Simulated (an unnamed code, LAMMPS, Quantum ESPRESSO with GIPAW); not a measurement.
# Melt-quench, DFT and GIPAW on a model titanosilicate glass, part 3 of 3

LAMMPS, the unnamed code and Quantum ESPRESSO with GIPAW; PBE.

So far. Step 3 (Electric field gradients): Electrostatic potential energy in the bc plane at fractional x = 0.060, with atoms of Si and Ba and O within 0.2 Å of it. With pseudopotentials it is smooth inside the atoms' cores, unlike the true potential.

### Step 5. Shieldings

Level of this step: DFT, PBE, plane-wave PAW (pslibrary 1.0.0 recipes), scalar-relativistic, GIPAW shieldings (Quantum ESPRESSO with GIPAW).

Linear response to a magnetic field of long wavelength gives the induced current, and from it the shielding tensor of every atom at once.

File nmr.in:

```
&inputgipaw
  job = 'nmr'
  prefix = 'x'
  tmp_dir = './tmp/'
  restart_mode = 'from_scratch'
  verbosity = 'low'
  q_gipaw = 0.01
  spline_ps = .true.
  conv_threshold = 1.0d-12
  use_nmr_macroscopic_shape = .false.
  pawproj(1) = .true.
  pawproj(2) = .true.
  pawproj(3) = .true.
  pawproj(4) = .true.
/
```

The run is started by

```sh
$ mpirun -np 4 gipaw.x -in nmr.in > nmr.out
```

The log of the run:

```text
[banner, memory and clock lines left out]
[a note of our patched build left out]

     Parallelizing q-star over 1 images

     IMPORTANT: XC functional enforced from input :
     Exchange-correlation= PBE
                           (   1   4   3   4   0   0   0)
     Any further DFT definition will be discarded
     Please, verify this is what you really want

     In Ba.pbe-spn-kjpaw_psl.1.0.0-gipaw.UPF the largest augmentation function (projectors 4 and 5, L = 2) is 15.9 times
     as large as its charge; the limit is 4.5
     Functions over the limit replaced by smooth ones with the moment of the charge, as in the saved run: 4

[...]
projs nearly linearly dependent: l=0  n1,n2= 1, 2  s=  0.99046270
[...]
alpha_pv=    112.9645 eV

     spline_ps is .false., expect some extrapolation errors

     q-space interpolation up to    66.00 Rydberg

     GIPAW job: nmr
     NMR macroscopic correction: no
[...]
Computing the magnetic susceptibility     isolve=0    ethr=  0.1000E-11
     Starting from scratch
     k-point #    1 of     1      pool #  1

     End of magnetic susceptibility calculation

     f-sum rule (1st term):
          -287.2333         -0.0321          0.2064
            -0.0314       -287.3617          0.0912
             0.2029          0.0964       -287.2973

     f-sum rule (2nd term):
            -5.1665          0.1051         -0.1365
             0.1055         -5.1051          0.0094
            -0.1370          0.0106         -5.1857

     f-sum rule (should be  -292.4444):
          -292.3999          0.0730          0.0699
             0.0741       -292.4668          0.1006
             0.0659          0.1070       -292.4830

[... susceptibilities left out ...]
     Contributions to the NMR chemical shifts: -------------------------------

     Macroscopic shape contribution in ppm:                    0.00
             0.0000          0.0000          0.0000
             0.0000          0.0000          0.0000
             0.0000          0.0000          0.0000

     Core contribution in ppm:

     Atom  1  Ti  pos: (  0.858976  0.051931  0.545580)  core sigma:        1409.38
     Atom  2  Ti  pos: (  0.323662  0.519015  0.551844)  core sigma:        1409.38
     Atom  3  Si  pos: (  0.646275  0.851996  0.793045)  core sigma:         837.79
     Atom  4  Si  pos: (  0.372997  0.695873  0.848321)  core sigma:         837.79
     Atom  5  Si  pos: (  0.301590  0.211627  0.249356)  core sigma:         837.79
     Atom  6  Si  pos: (  0.050332  0.728090  0.510588)  core sigma:         837.79
     Atom  7  Si  pos: (  0.200913  0.059398  0.921404)  core sigma:         837.79
[...]
Atom 12  Si  pos: (  0.859223  0.407135  0.170144)  core sigma:         837.79
     Atom 13  Ba  pos: (  0.628347  0.296704  0.892577)  core sigma:        6129.78
     Atom 14  Ba  pos: (  0.640667  0.328297  0.449653)  core sigma:        6129.78
     Atom 15  Ba  pos: (  0.042814  0.415193  0.793238)  core sigma:        6129.78
     Atom 16  Ba  pos: (  0.300677  0.090329  0.582182)  core sigma:        6129.78
     Atom 17  Ba  pos: (  0.665688  0.715139  0.261514)  core sigma:        6129.78
     Atom 18  O   pos: (  0.423925  0.180598  0.356906)  core sigma:         271.07
     Atom 19  O   pos: (  0.297205  0.090379  0.129644)  core sigma:         271.07
     Atom 20  O   pos: ( -0.049982  0.257069  0.544251)  core sigma:         271.07
     Atom 21  O   pos: (  0.991455  0.694929  0.341978)  core sigma:         271.07
     Atom 22  O   pos: (  0.655333  0.860778  0.030454)  core sigma:         271.07
[...]
Atom 46  O   pos: (  0.321464  0.360522  0.162132)  core sigma:         271.07

     Bare contribution in ppm:

     Atom  1  Ti  pos: (  0.858976  0.051931  0.545580)  bare sigma:        -257.01
[...]
Atom  2  Ti  pos: (  0.323662  0.519015  0.551844)  bare sigma:        -250.03
[...]
Atom 22  O   pos: (  0.655333  0.860778  0.030454)  Total sigma:          94.78
[...]
O      22    anisotropy:    131.34    eta:    0.3660
[...]
Atom 23  O   pos: (  0.404356  0.545459  0.358644)  Total sigma:          51.25
[...]
O      23    anisotropy:   -183.74    eta:    0.8796
[...]
Atom 24  O   pos: (  0.917646  0.563004  0.113249)  Total sigma:         185.17
[...]
O      24    anisotropy:     47.11    eta:    0.1844
[...]
Atom 25  O   pos: (  0.428371  0.382975  0.608119)  Total sigma:        -549.29
[...]
O      25    anisotropy:   1041.63    eta:    0.1309
[...]
Atom 26  O   pos: (  0.692543  0.104577  0.663735)  Total sigma:          39.37
[...]
O      26    anisotropy:    138.27    eta:    0.9441
[...]
Atom 27  O   pos: (  0.956881  0.590704  0.598607)  Total sigma:         159.87
[...]
O      27    anisotropy:     30.70    eta:    0.7610
[...]
Atom 28  O   pos: (  0.216932  0.710388  0.521011)  Total sigma:          89.29
[...]
O      28    anisotropy:    101.74    eta:    0.3109
[...]
Atom 29  O   pos: (  0.946222  0.385637  0.318383)  Total sigma:         193.20
[...]
O      29    anisotropy:     65.59    eta:    0.2918
[...]
Atom 30  O   pos: (  0.297992  0.577481  0.755599)  Total sigma:          46.49
[...]
O      30    anisotropy:   -229.68    eta:    0.2081
[...]
Atom 31  O   pos: (  0.774326  0.759415  0.715386)  Total sigma:         153.23
[...]
O      31    anisotropy:     46.91    eta:    0.8148
[...]
Atom 32  O   pos: (  0.148005  0.215199  0.333410)  Total sigma:         181.05
[...]
O      32    anisotropy:     50.97    eta:    0.0990
[...]
Atom 33  O   pos: (  0.889549  0.286205  0.060221)  Total sigma:          46.82
[...]
O      33    anisotropy:    119.39    eta:    0.9482
[...]
Atom 34  O   pos: (  0.502907  0.760811  0.755853)  Total sigma:         179.87
[...]
O      34    anisotropy:     62.15    eta:    0.2939
[...]
Atom 35  O   pos: (  0.274708  0.832977  0.875056)  Total sigma:         177.50
[...]
O      35    anisotropy:     49.47    eta:    0.4965
[...]
Atom 36  O   pos: (  0.183824  0.596025  0.187088)  Total sigma:         193.52
[...]
O      36    anisotropy:     78.17    eta:    0.1653
[...]
Atom 37  O   pos: (  1.009216  0.854401  0.565136)  Total sigma:         -22.76
[...]
O      37    anisotropy:    229.50    eta:    0.9804
[...]
Atom 38  O   pos: (  0.162385  0.419885  0.511348)  Total sigma:         -43.38
[...]
O      38    anisotropy:   -335.06    eta:    0.6611
[...]
Atom 39  O   pos: (  0.432465  0.601263  0.079992)  Total sigma:         186.43
[...]
O      39    anisotropy:     42.95    eta:    0.6828
[...]
Atom 40  O   pos: (  0.163537  0.173196  0.806786)  Total sigma:          92.36
[...]
O      40    anisotropy:    101.50    eta:    0.7055
[...]
Atom 41  O   pos: (  0.779129  0.039434  0.389839)  Total sigma:        -563.69
[...]
O      41    anisotropy:   1154.70    eta:    0.1933
[...]
Atom 42  O   pos: (  0.694579  0.425426  0.200705)  Total sigma:          61.49
[...]
O      42    anisotropy:   -133.39    eta:    0.3926
[...]
Atom 43  O   pos: (  0.693219  0.597998  0.498275)  Total sigma:          65.27
[...]
O      43    anisotropy:     98.22    eta:    0.8326
[...]
Atom 44  O   pos: (  0.759601  0.467352  0.738716)  Total sigma:          98.06
[...]
O      44    anisotropy:    119.73    eta:    0.3839
[...]
Atom 45  O   pos: (  0.050183  0.826893  0.098047)  Total sigma:         202.73
[...]
O      45    anisotropy:     76.40    eta:    0.2752
[...]
Atom 46  O   pos: (  0.321464  0.360522  0.162132)  Total sigma:         185.00
[...]
O      46    anisotropy:     72.66    eta:    0.0876
[...]
```

This build of gipaw.x prints that it isn't audited and that its numbers are no references by themselves.

The f-sum rule, a check on cutoff and mesh, is missed by at most 0.044 electrons on its diagonal, or 9.7e-4 an atom. Its off-diagonal terms don't vanish on a single k-point.

### Step 6. Sites, surroundings and shifts

To read the numbers as a spectroscopist would, each atom is sorted by its first and second neighbours.

Shifts follow from reference lines fitted to measured solids with this functional and these files. 29Si: δ = (307.6 − σ) / 1.246, zero at TMS, fitted to 11 measured sites in Al2Si2O5(OH)4, Al2SiO5, BaSiO3, Li2Si2O5, LiAlSi2O6, Mg3Si4O10(OH)2, Na2Si2O5, SiO2 and SrLi2SiO4 and others, with a scatter of 1.4 ppm (standard error over the points kept). Those crystals were relaxed in atoms and cell by the unnamed code on the PAW set used for this model (soft_1). The σ that goes into the line is σ_iso plus the shape term of a spherical sample, 7.3 ppm here. The silicon line rests on four-coordinate oxides alone.

The shieldings hold no macroscopic shape term. Neighbours count within bond cut-offs, each next neighbour once, also across a shared edge; Qn counts bridges to any network cation, and angles are those at anions between two network cations; modifiers count anions within a fixed reach (Li 2.6, Na and Ca 3.0, Sr 3.2, Ba 3.4, K 3.45 Å to O), and bonds to H stay out of an anion's mean; (×n) marks like atoms. Qn is a tetrahedron with n bridging anions; a number in brackets is a coordination number. C_Q is for 17O, 47Ti and 137Ba.

| atom | surroundings | further | mean bond (Å) | bridge angle (°) | σ_iso (ppm) | span (ppm) | δ_iso (ppm) | C_Q (MHz) | η_Q |
| --- | --- | --- | --- | --- | --- | --- | --- | --- | --- |
| Ti1 | Ti[5] | next 4 Si (an anion bridges three) (a shared edge) | 1.958 | 120 | -306 | 687 | - | -39.1 | 0.74 |
| Ti2 | Ti[5] | next 4 Si | 1.959 | 137 | -287 | 566 | - | -84.0 | 0.60 |
| Si3 | Q3 | next 2 Si, 1 Ti (an anion bridges three) (a shared edge) | 1.653 | 118 | 409.3 | 114.7 | -87.5 | - | - |
| Si4 | Q4 | next 3 Si, 1 Ti | 1.646 | 139 | 423.0 | 62.7 | -98.5 | - | - |
| Si5 | Q3 | next 3 Si | 1.645 | 140 | 419.3 | 108.7 | -95.5 | - | - |
| Si6 | Q4 | next 2 Si, 2 Ti | 1.639 | 131 | 413.9 | 60.9 | -91.2 | - | - |
| Si7 | Q3 | next 3 Si | 1.636 | 147 | 426.1 | 119.0 | -100.9 | - | - |
| Si8 | Q4 | next 4 Si | 1.627 | 143 | 426.7 | 36.4 | -101.4 | - | - |
| Si9 | Q2 | next 2 Si, 1 Ti (an anion bridges three) | 1.656 | 128 | 411.8 | 130.6 | -89.5 | - | - |
| Si10 | Q4 | next 3 Si, 1 Ti | 1.643 | 141 | 424.7 | 59.9 | -99.9 | - | - |
| Si11 | Q4 | next 2 Si, 2 Ti | 1.639 | 145 | 427.2 | 37.5 | -101.8 | - | - |
| Si12 | Q2 | next 2 Si | 1.641 | 139 | 408.0 | 107.5 | -86.4 | - | - |
| Ba13 | Ba[5] | - | 2.743 | - | 5314 | 240 | - | -36.4 | 0.70 |
| Ba14 | Ba[10] | - | 2.967 | - | 5141 | 176 | - | 48.2 | 0.61 |
| Ba15 | Ba[8] | - | 2.868 | - | 5178 | 364 | - | 94.2 | 0.35 |
| Ba16 | Ba[8] | - | 2.891 | - | 5180 | 646 | - | -101.9 | 0.76 |
| Ba17 | Ba[8] | - | 2.913 | - | 5294 | 420 | - | 123.9 | 0.97 |
| O18 | non-bridging Si-O | near 2 Ba | 1.592 | - | 93.0 | - | - | -3.02 | 0.22 |
| O19 | bridging Si-O-Si | - | 1.641 | 145 | 197.6 | - | - | -5.78 | 0.26 |
| O20 | bridging Si-O-Ti | near 2 Ba | 1.780 | 130 | 29.6 | - | - | -3.63 | 0.54 |
| O21 | bridging Si-O-Si | near 1 Ba | 1.641 | 142 | 193.1 | - | - | -5.73 | 0.43 |
| O22 | non-bridging Si-O | near 2 Ba | 1.589 | - | 94.8 | - | - | -2.99 | 0.60 |
| O23 | bridging Si-O-Ti | near 2 Ba | 1.825 | 132 | 51.3 | - | - | -4.15 | 0.58 |
| O24 | bridging Si-O-Si | near 2 Ba | 1.663 | 127 | 185.2 | - | - | -4.73 | 0.13 |
| O25 | non-bridging Ti-O | near 2 Ba | 1.735 | - | -549.3 | - | - | -1.13 | 0.97 |
| O26 | bridging Si-O-Ti | near 2 Ba | 1.844 | 101 | 39.4 | - | - | 2.64 | 0.98 |
| O27 | bridging Si-O-Si | near 1 Ba | 1.674 | 128 | 159.9 | - | - | -5.14 | 0.58 |
| O28 | bridging Si-O-Ti | near 1 Ba | 1.868 | 125 | 89.3 | - | - | -3.57 | 0.64 |
| O29 | bridging Si-O-Si | near 1 Ba | 1.640 | 151 | 193.2 | - | - | -5.94 | 0.01 |
| O30 | bridging Si-O-Ti | near 1 Ba | 1.832 | 132 | 46.5 | - | - | 4.26 | 0.99 |
| O31 | O on 3 (SiSiTi) | - | 1.893 | - | 153.2 | - | - | -4.73 | 0.90 |
| O32 | bridging Si-O-Si | near 1 Ba | 1.667 | 140 | 181.1 | - | - | -6.08 | 0.23 |
| O33 | non-bridging Si-O | near 2 Ba | 1.596 | - | 46.8 | - | - | -2.75 | 0.26 |
| O34 | bridging Si-O-Si | near 1 Ba | 1.662 | 135 | 179.9 | - | - | -5.40 | 0.38 |
| O35 | bridging Si-O-Si | near 1 Ba | 1.652 | 161 | 177.5 | - | - | -6.10 | 0.16 |
| O36 | bridging Si-O-Si | - | 1.626 | 170 | 193.5 | - | - | -6.40 | 0.08 |
| O37 | bridging Si-O-Ti | near 1 Ba | 1.769 | 130 | -22.8 | - | - | 2.95 | 0.99 |
| O38 | bridging Si-O-Ti | near 1 Ba | 1.751 | 159 | -43.4 | - | - | -4.17 | 0.55 |
| O39 | bridging Si-O-Si | near 1 Ba | 1.675 | 128 | 186.4 | - | - | -5.78 | 0.44 |
| O40 | non-bridging Si-O | near 2 Ba | 1.592 | - | 92.4 | - | - | -3.12 | 0.23 |
| O41 | non-bridging Ti-O | near 2 Ba | 1.685 | - | -563.7 | - | - | -1.09 | 0.55 |
| O42 | non-bridging Si-O | near 3 Ba | 1.617 | - | 61.5 | - | - | -2.47 | 0.19 |
| O43 | non-bridging Si-O | near 2 Ba | 1.599 | - | 65.3 | - | - | -2.79 | 0.04 |
| O44 | non-bridging Si-O | near 3 Ba | 1.604 | - | 98.1 | - | - | -2.95 | 0.23 |
| O45 | bridging Si-O-Si | - | 1.634 | 134 | 202.7 | - | - | -5.72 | 0.39 |
| O46 | bridging Si-O-Si | - | 1.657 | 135 | 185.0 | - | - | -5.41 | 0.32 |

Gathered by surroundings (P_Q = |C_Q| (1 + η²/3)^½):

| nucleus | surroundings | atoms | scale | mean (ppm) | range (ppm) | mean P_Q (MHz) |
| --- | --- | --- | --- | --- | --- | --- |
| 29Si | Q2 | 2 | δ_iso | -88.0 | -89.5 to -86.4 | - |
| 29Si | Q3 | 3 | δ_iso | -94.6 | -100.9 to -87.5 | - |
| 29Si | Q4 | 5 | δ_iso | -98.5 | -101.8 to -91.2 | - |
| 17O | non-bridging Ti-O | 2 | σ_iso | -556.5 | -563.7 to -549.3 | 1.22 |
| 17O | bridging Si-O-Ti | 7 | σ_iso | 27.1 | -43.4 to 89.3 | 3.96 |
| 17O | non-bridging Si-O | 7 | σ_iso | 78.8 | 46.8 to 98.1 | 2.91 |
| 17O | O on 3 (SiSiTi) | 1 | σ_iso | 153.2 | - | 5.33 |
| 17O | bridging Si-O-Si | 12 | σ_iso | 186.3 | 159.9 to 202.7 | 5.78 |
| 47Ti | Ti[5] | 2 | σ_iso | -296 | -306 to -287 | 65.74 |
| 137Ba | Ba[10] | 1 | σ_iso | 5141 | - | 51.10 |
| 137Ba | Ba[8] | 3 | σ_iso | 5217 | 5178 to 5294 | 116.51 |
| 137Ba | Ba[5] | 1 | σ_iso | 5314 | - | 39.26 |

Simulated spectrum: 29Si MAS at 20 kHz, 9.4 T (79.6 MHz), lines broadened by 6 ppm; rigid lattice, with dipolar and J couplings left out.

δ (ppm), intensity and a bar:
```
    -61.8       0.00 
    -63.7       0.00 
    -65.5       0.00 
    -67.4       0.00 
    -69.2       0.01 
    -71.1       0.01 
    -72.9       0.01 
    -74.8       0.01 
    -76.6       0.02 
    -78.5       0.02 #
    -80.3       0.04 #
    -82.2       0.11 ###
    -84.0       0.27 ########
    -85.9       0.50 ###############
    -87.7       0.67 ####################
    -88.7       0.69 #####################
    -89.6       0.67 ####################
    -91.4       0.57 #################
    -93.3       0.47 ##############
    -95.1       0.50 ###############
    -97.0       0.67 ####################
    -98.8       0.90 ###########################
   -100.4       1.00 ##############################
   -100.7       1.00 ##############################
   -102.5       0.77 #######################
   -104.4       0.40 ############
   -106.2       0.16 #####
   -108.1       0.06 ##
   -110.0       0.03 #
   -111.8       0.02 #
   -113.7       0.02 
   -115.5       0.01 
   -117.4       0.01 
   -119.2       0.01 
   -121.1       0.01 
   -122.9       0.00 
   -124.8       0.00 
   -126.5       0.00
```

Well-separated maxima, weaker and overlapping ones left out (ppm: height): -88.7: 0.69, -100.4: 1.00.

### Step 7. What came out

| Property | Result |
| --- | --- |
| non-bridging anions per network cation | 0.75 |
| 29Si in Q2 | 2 atoms, mean δ_iso -88.0 ppm |
| 29Si in Q3 | 3 atoms, mean δ_iso -94.6 ppm |
| 29Si in Q4 | 5 atoms, mean δ_iso -98.5 ppm |
| 17O, non-bridging Ti-O | 2 atoms, mean σ_iso -556.5 ppm, mean P_Q 1.22 MHz |
| 17O, bridging Si-O-Ti | 7 atoms, mean σ_iso 27.1 ppm, mean P_Q 3.96 MHz |
| 17O, non-bridging Si-O | 7 atoms, mean σ_iso 78.8 ppm, mean P_Q 2.91 MHz |
| 17O, O on 3 (SiSiTi) | 1 atom, mean σ_iso 153.2 ppm, mean P_Q 5.33 MHz |
| 17O, bridging Si-O-Si | 12 atoms, mean σ_iso 186.3 ppm, mean P_Q 5.78 MHz |
| 47Ti, Ti with 5 neighbours | 2 atoms, mean σ_iso -296 ppm, mean P_Q 65.74 MHz |
| 137Ba, Ba with 10 neighbours | 1 atom, mean σ_iso 5141 ppm, mean P_Q 51.10 MHz |
| 137Ba, Ba with 8 neighbours | 3 atoms, mean σ_iso 5217 ppm, mean P_Q 116.51 MHz |
| 137Ba, Ba with 5 neighbours | 1 atom, mean σ_iso 5314 ppm, mean P_Q 39.26 MHz |

What this shows: The 46 atoms fall into 12 classes of surroundings; 29Si covers δ_iso -101.8 to -86.4 ppm over Q2, Q3 and Q4. The mean 29Si shift falls with the number of bridging anions, by 4 to 7 ppm per bridge from Q2 to Q4, the order on which Qn assignments rest, though the sites also differ in their next neighbours, which move the shift too. Non-bridging oxygens have smaller couplings than bridging ones (mean P_Q 2.5 against 5.1 MHz), as their bonds to the modifiers are more ionic. Over the 5 sites of class Q4, δ_iso falls with the mean bridging angle, by 0.80 ppm for each degree (correlation -0.99; few points, so a rough guide). Over the 12 sites of class bridging Si-O-Si, σ_iso falls with the mean bond length, by 5.3 ppm for each 0.01 Å (correlation -0.76). The cell grew by 5.9 % in volume. The shares of structural units belong to this one small cell, cooled at 50 K/ps, and are not those of a real glass; strain and the lack of motion tend to raise C_Q of tetrahedral and modifier sites. In tests on four oxide crystals this set-up gave field gradients 4 to 9 % above those of a second PAW code at oxygen, and 6 % below at Al in corundum. Spin-orbit coupling is missing, which matters for the heavy atoms and their light neighbours. Semilocal functionals place the empty d states of Ba and Ti too low, which deshields neighbouring O and F too much. The response used a single k-point, (¼, ¼, ¼). In tests on three oxide cells of about 25 atoms that left errors of 1 to 3.5 ppm on Si and Al, under 1 ppm on B, Li and H and 5 to 12 ppm on O (r.m.s., against a shifted 2×2×2 mesh); other nuclei were not tested. Spans missed by up to 10 ppm on Si and Al and by tens of ppm on O, so none are given for anions.

[Banner, clock, file and message-heading lines were taken out of the pw.x and gipaw.x logs.]

[Logs are printed without paths, hosts, clocks, repeated set-up lines and the standing remarks that a program may print on its own settings, such as how far it seeks lower states.]

[Hosts, paths, dates, database ids (printed as entryN), source tags and the programs' standing remarks are cut or masked in the printed files.]

[Where a shifted k mesh is named, it is that of the shielding runs; field gradients and relaxations by the unnamed code can have run on the unshifted mesh.]

[This study's Quantum ESPRESSO runs used a patched development version (8.0dev).]
